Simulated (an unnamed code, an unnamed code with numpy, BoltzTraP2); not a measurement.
# KLuS2 (invented, CuAu-ordered zincblende type): band edges, effective masses and transport, part 2 of 3

Aim: where do the bands of KLuS2 (invented, CuAu-ordered zincblende type) have their extrema, how heavy are electrons and holes, and what Seebeck coefficient follows?

unnamed code; DFT PBEsol, scalar-relativistic, plane waves, PAW.

So far, gap on the ground-state mesh (eV): step 2 (a first look on a coarse mesh) 1.89; step 3 (rough relaxation) 2.92; step 5 (tight relaxation) 2.91; step 7 (curvature at the band edges) 2.92.

## (8) Boltzmann transport at constant relaxation time

Boltzmann transport with one relaxation time: doping only moves the chemical potential, and τ drops out of the Seebeck and Hall coefficients.

This step: DFT PBEsol, scalar-relativistic, plane waves, PAW (unnamed code with numpy post-processing).

Numbers from this step:

* hole density-of-states mass at 300 K: 7.25 m_e, all valleys
* electron density-of-states mass at 300 K: 0.474 m_e, all valleys; rough where light
* gap used: 2.915 eV

Rigid bands, constant relaxation time; rows that the mesh does not resolve are left out; y agrees with x. Transport, by row, the first 40 of 48 rows:

```
T (K)  doping (cm^-3, + holes)  mu - E_VBM (eV)  S x (uV/K)  S z (uV/K)  sigma/tau x (1/(Ω m s))  sigma/tau z (1/(Ω m s))  kappa_e/tau x (W/(m K s))  kappa_e/tau z (W/(m K s))  S² sigma/tau x (W/(m K² s))  S² sigma/tau z (W/(m K² s))  R_H, B along z (cm³/C)  Lorenz number (1e-8 V²/K²)  conductivity mass (m_e)  minority/majority carriers  mean S with tau ~ 1/DOS (uV/K)
  300                 -1.00e21            3.158       -79.9       -39.2                  3.41e19                  6.37e18                    2.20e14                    4.42e13                      2.17e11                       9.79e9                -0.00725                        2.16                     1.13                    4.40e-54                           -24.8
  300                 -3.00e20            3.088      -124.6       -56.7                  1.24e19                  4.04e18                    9.77e13                    2.73e13                      1.92e11                      1.30e10                  -0.025                        2.58                    0.881                    2.20e-52                            49.1
  300                 -1.00e20            3.036      -129.2       -79.7                  5.35e18                  2.50e18                    5.16e13                    1.62e13                      8.94e10                      1.59e10                   -0.07                        3.02                     0.64                    4.90e-51                            -9.6
  300                 -3.00e19            2.975        -154      -132.8                  1.93e18                  1.04e18                    1.64e13                    6.31e12                      4.58e10                      1.84e10                  -0.216                        2.66                    0.517                    1.70e-49                           -82.6
  300                 -1.00e19             2.93      -220.8      -207.7                  6.77e17                  3.77e17                    5.07e12                    2.15e12                      3.30e10                      1.63e10                  -0.637                        2.37                    0.489                    2.90e-48                            -158
  300                 -3.00e18            2.892      -314.5      -303.6                  2.07e17                  1.16e17                    1.46e12                    6.43e11                      2.04e10                      1.07e10                   -2.11                        2.25                    0.479                    4.20e-47                            -253
  300                 -1.00e18            2.862      -406.3        -396                  6.92e16                  3.90e16                    4.81e11                    2.14e11                      1.14e10                       6.11e9                   -6.32                        2.21                    0.477                    4.10e-46                          -344.9
  300                 -1.00e17            2.801      -603.5      -593.3                  6.94e15                  3.91e15                    4.78e10                    2.13e10                       2.53e9                       1.38e9                   -63.2                        2.19                    0.475                    4.30e-44                            -542
  300                  1.00e17           0.2197         941       878.4                  1.27e15                  8.63e13                     5.95e9                     3.54e8                       1.12e9                     66600000                    79.7                        1.56                     3.23                    4.30e-44                           898.2
  300                  1.00e18           0.1601       742.6         680                  1.27e16                  8.62e14                    5.95e10                     3.54e9                       6.98e9                       3.99e8                    7.97                        1.56                     3.23                    4.30e-46                           699.8
  300                  3.00e18           0.1317       647.9       585.4                  3.80e16                  2.58e15                    1.79e11                    1.06e10                      1.59e10                       8.85e8                    2.66                        1.56                     3.23                    4.70e-47                           605.2
  300                  1.00e19           0.1004       544.2       481.8                  1.27e17                  8.58e15                    5.96e11                    3.54e10                      3.75e10                       1.99e9                   0.796                        1.56                     3.23                    4.30e-48                           501.6
  300                  3.00e19           0.0717       449.8       387.6                  3.80e17                  2.55e16                    1.79e12                    1.06e11                      7.68e10                       3.83e9                   0.265                        1.57                     3.23                    4.70e-49                           407.5
  300                  1.00e20           0.0393       346.7       285.4                  1.26e18                  8.18e16                    5.98e12                    3.55e11                      1.52e11                       6.67e9                  0.0792                        1.58                     3.24                    4.00e-50                           305.8
  300                  3.00e20           0.0074         254       195.8                  3.76e18                  2.22e17                    1.81e13                    1.08e12                      2.43e11                       8.52e9                  0.0261                        1.61                     3.28                    3.90e-51                           216.3
  300                  1.00e21          -0.0356       156.8       113.3                  1.22e19                  5.56e17                    6.19e13                    3.67e12                      2.99e11                       7.15e9                 0.00765                        1.71                      3.4                    2.20e-52                           126.8
  600                 -1.00e21            3.144      -129.7       -74.9                  3.40e19                  5.98e18                    4.01e14                    7.15e13                      5.71e11                      3.35e10                -0.00712                        1.97                     1.14                    5.40e-27                           -25.2
  600                 -3.00e20            3.046      -197.6      -119.4                  1.15e19                  3.09e18                    1.58e14                    3.52e13                      4.48e11                      4.40e10                 -0.0248                        2.25                    0.973                    1.20e-25                             -27
  600                 -1.00e20            2.974        -254        -174                  4.30e18                  1.48e18                    6.96e13                    1.61e13                      2.78e11                      4.49e10                 -0.0744                        2.57                    0.838                    1.50e-24                           -90.1
  600                 -3.00e19            2.902      -329.6      -254.4                  1.40e18                  5.46e17                    2.44e13                    5.74e12                      1.52e11                      3.53e10                  -0.246                        2.72                    0.759                    1.90e-23                          -177.2
  600                 -1.00e19            2.841      -413.1      -340.5                  4.81e17                  1.96e17                    8.57e12                    2.02e12                      8.21e10                      2.27e10                  -0.732                        2.76                     0.73                    1.90e-22                          -265.6
  600                 -3.00e18            2.778      -512.4        -441                  1.46e17                  6.03e16                    2.62e12                    6.20e11                      3.84e10                      1.17e10                   -2.43                        2.77                     0.72                    2.10e-21                          -366.9
  600                 -1.00e18             2.72      -605.8      -534.7                  4.89e16                  2.02e16                    8.78e11                    2.08e11                      1.79e10                       5.79e9                    -7.3                        2.77                    0.717                    1.90e-20                          -460.8
  600                 -1.00e17            2.601      -803.6      -732.7                  4.89e15                  2.03e15                    8.80e10                    2.08e10                       3.16e9                       1.09e9                   -72.9                        2.78                    0.715                    2.00e-18                          -658.9
  600                  1.00e17            0.493        1005        1028                  1.10e15                  5.90e13                     7.62e9                     1.04e9                       1.11e9                     62400000                      82                        1.21                     3.76                    2.00e-18                           983.5
  600                  1.00e18           0.3739       806.2       829.8                  1.10e16                  5.90e14                    7.62e10                    1.04e10                       7.12e9                       4.06e8                     8.2                        1.21                     3.76                    2.00e-20                           785.1
  600                  3.00e18           0.3171       711.5       735.2                  3.29e16                  1.77e15                    2.29e11                    3.12e10                      1.66e10                       9.56e8                    2.73                        1.21                     3.76                    2.20e-21                           690.4
  600                  1.00e19           0.2547       607.8       631.7                  1.10e17                  5.89e15                    7.62e11                    1.04e11                      4.05e10                       2.35e9                    0.82                        1.21                     3.76                    2.00e-22                           586.8
  600                  3.00e19           0.1977       513.1       537.6                  3.28e17                  1.76e16                    2.29e12                    3.12e11                      8.65e10                       5.10e9                   0.273                        1.21                     3.76                    2.20e-23                           492.2
  600                  1.00e20           0.1345       409.5       435.8                  1.09e18                  5.83e16                    7.62e12                    1.04e12                      1.83e11                      1.11e10                   0.082                        1.21                     3.77                    1.90e-24                           389.1
  600                  3.00e20            0.075         315       346.6                  3.25e18                  1.71e17                    2.28e13                    3.11e12                      3.22e11                      2.06e10                  0.0274                        1.22                      3.8                    2.00e-25                             296
  600                  1.00e21           0.0035         212       261.6                  1.05e19                  5.43e17                    7.58e13                    1.02e13                      4.73e11                      3.72e10                 0.00827                        1.25                     3.92                    1.50e-26                           197.7
  900                 -1.00e21            3.119      -164.1      -104.1                  3.34e19                  5.38e18                    5.41e14                    8.08e13                      8.99e11                      5.83e10                -0.00699                        1.79                     1.17                    8.20e-18                           -54.7
  900                 -3.00e20            2.993      -248.4      -171.2                  1.08e19                  2.36e18                    1.89e14                    3.41e13                      6.65e11                      6.92e10                 -0.0242                        1.91                     1.06                    1.40e-16                           -90.5
  900                 -1.00e20            2.897      -328.6      -245.5                  3.78e18                  9.66e17                    7.16e13                    1.36e13                      4.08e11                      5.82e10                 -0.0738                        2.04                    0.993                    1.50e-15                          -163.3
  900                 -3.00e19            2.799      -424.2      -339.4                  1.16e18                  3.19e17                    2.30e13                    4.42e12                      2.09e11                      3.68e10                  -0.247                        2.12                    0.958                    1.70e-14                          -258.2
  900                 -1.00e19            2.712        -516      -430.9                  3.92e17                  1.10e17                    7.84e12                    1.51e12                      1.04e11                      2.04e10                  -0.742                        2.14                    0.947                    1.60e-13                          -350.1
  900                 -3.00e18            2.618      -618.7      -533.4                  1.18e17                  3.33e16                    2.37e12                    4.59e11                      4.51e10                       9.48e9                   -2.48                        2.15                    0.943                    1.80e-12                          -452.9
  900                 -1.00e18            2.533      -713.1      -627.8                  3.93e16                  1.12e16                    7.93e11                    1.53e11                      2.00e10                       4.39e9                   -7.43                        2.15                    0.942                    1.60e-11                          -547.2
  900                 -1.00e17            2.354      -911.4        -826                  3.93e15                  1.12e15                    7.94e10                    1.53e10                       3.27e9                       7.62e8                   -74.3                        2.15                    0.941                     1.60e-9                          -745.5
```

Mean of the diagonal. The Seebeck coefficient by p-type doping:

| p-type doping (cm^-3) | 300 K (μV/K) | 600 K (μV/K) | 900 K (μV/K) |
| --- | --- | --- | --- |
| 1.0e17 | 920 | 1012 | 1056 |
| 1.0e18 | 722 | 814 | 858 |
| 3.0e18 | 627 | 719 | 763 |
| 1.0e19 | 523 | 616 | 660 |
| 3.0e19 | 429 | 521 | 565 |
| 1.0e20 | 326 | 418 | 461 |
| 3.0e20 | 235 | 326 | 367 |
| 1.0e21 | 142 | 228 | 265 |

The density of states has structure finer than the step of the table below, so its rows give means over 0.1 eV, whole bins alone (the curve runs from -1.5 to 4.4 eV). Peaks (eV: height): -1.38: 11.8, -1.26: 14.8, -1.14: 16.8, -0.68: 9.41, -0.28: 7.51, -0.14: 8.28, 4.00: 5.57.

Density of states against energy, zero at the valence-band maximum; means over each step:

```csv
energy (eV),density of states (states/eV/cell)
-1.4,8.61
-1.3,9.48
-1.2,12.6
-1.1,10.1
-1.0,1.46
-0.9,1.84
-0.8,4.72
-0.7,7.99
-0.6,4.62
-0.5,1.93
-0.4,3.46
-0.3,5.89
-0.2,5.56
-0.1,5.63
0.0,1.35
0.1,0
0.2,0
0.3,0
0.4,0
0.5,0
0.6,0
0.7,0
0.8,0
0.9,0
1.0,0
1.1,0
1.2,0
1.3,0
1.4,0
1.5,0
1.6,0
1.7,0
1.8,0
1.9,0
2.0,0
2.1,0
2.2,0
2.3,0
2.4,0
2.5,0
2.6,0
2.7,0
2.8,0
2.9,0.0126
3.0,0.0834
3.1,1.03
3.2,1.69
3.3,1.76
3.4,1.89
3.5,2.06
3.6,2.20
3.7,2.55
3.8,3.20
3.9,4.89
4.0,4.84
4.1,3.88
4.2,4.07
4.3,3.68
```

Settings: bands on 14×14×8 points, 1170 star functions (5 a point), sums on 81×81×48; no shift of the gap.

The thermal density-of-states mass of electrons, 0.47 mₑ, agrees with 0.46 mₑ from the curvature and the valley count.

Wall times in the study that this comes from, which may hold more runs than are used here (unnamed code, PBEsol, KLuS2, 4 atoms, cutoff 420 eV), all on 2 threads of Intel Xeon Platinum 8488C (Sapphire Rapids), shared host:

| run | k-mesh | dense mesh | runs | wall time |
| --- | --- | --- | --- | --- |
| SCF | 4×4×4 | – | 1 | 3.3 s |
| cell relaxation | 4×4×4 | – | 1 | 39 s |
| cell relaxation | 6×6×4 | – | 2 | 11 to 21 s each |
| SCF | 6×6×4 | – | 1 | 14 s |
| SCF, dense-mesh levels and bands, from a saved state | 6×6×4 | 14×14×8 | 1 | 29 s |
| SCF and states at listed k-points, from a saved state | 6×6×4 | – | 1 | 30 s |

(Continued in part 3 of 3.)

[Launcher and loader lines and one remark on files are left out of these logs.]

[Logs are printed without paths, hosts, clocks, repeated set-up lines and the standing remarks that a program may print on its own settings, such as how far it seeks lower states.]

[Hosts, paths, dates, database ids (printed as entryN), source tags and the programs' standing remarks are cut or masked in the printed files.]
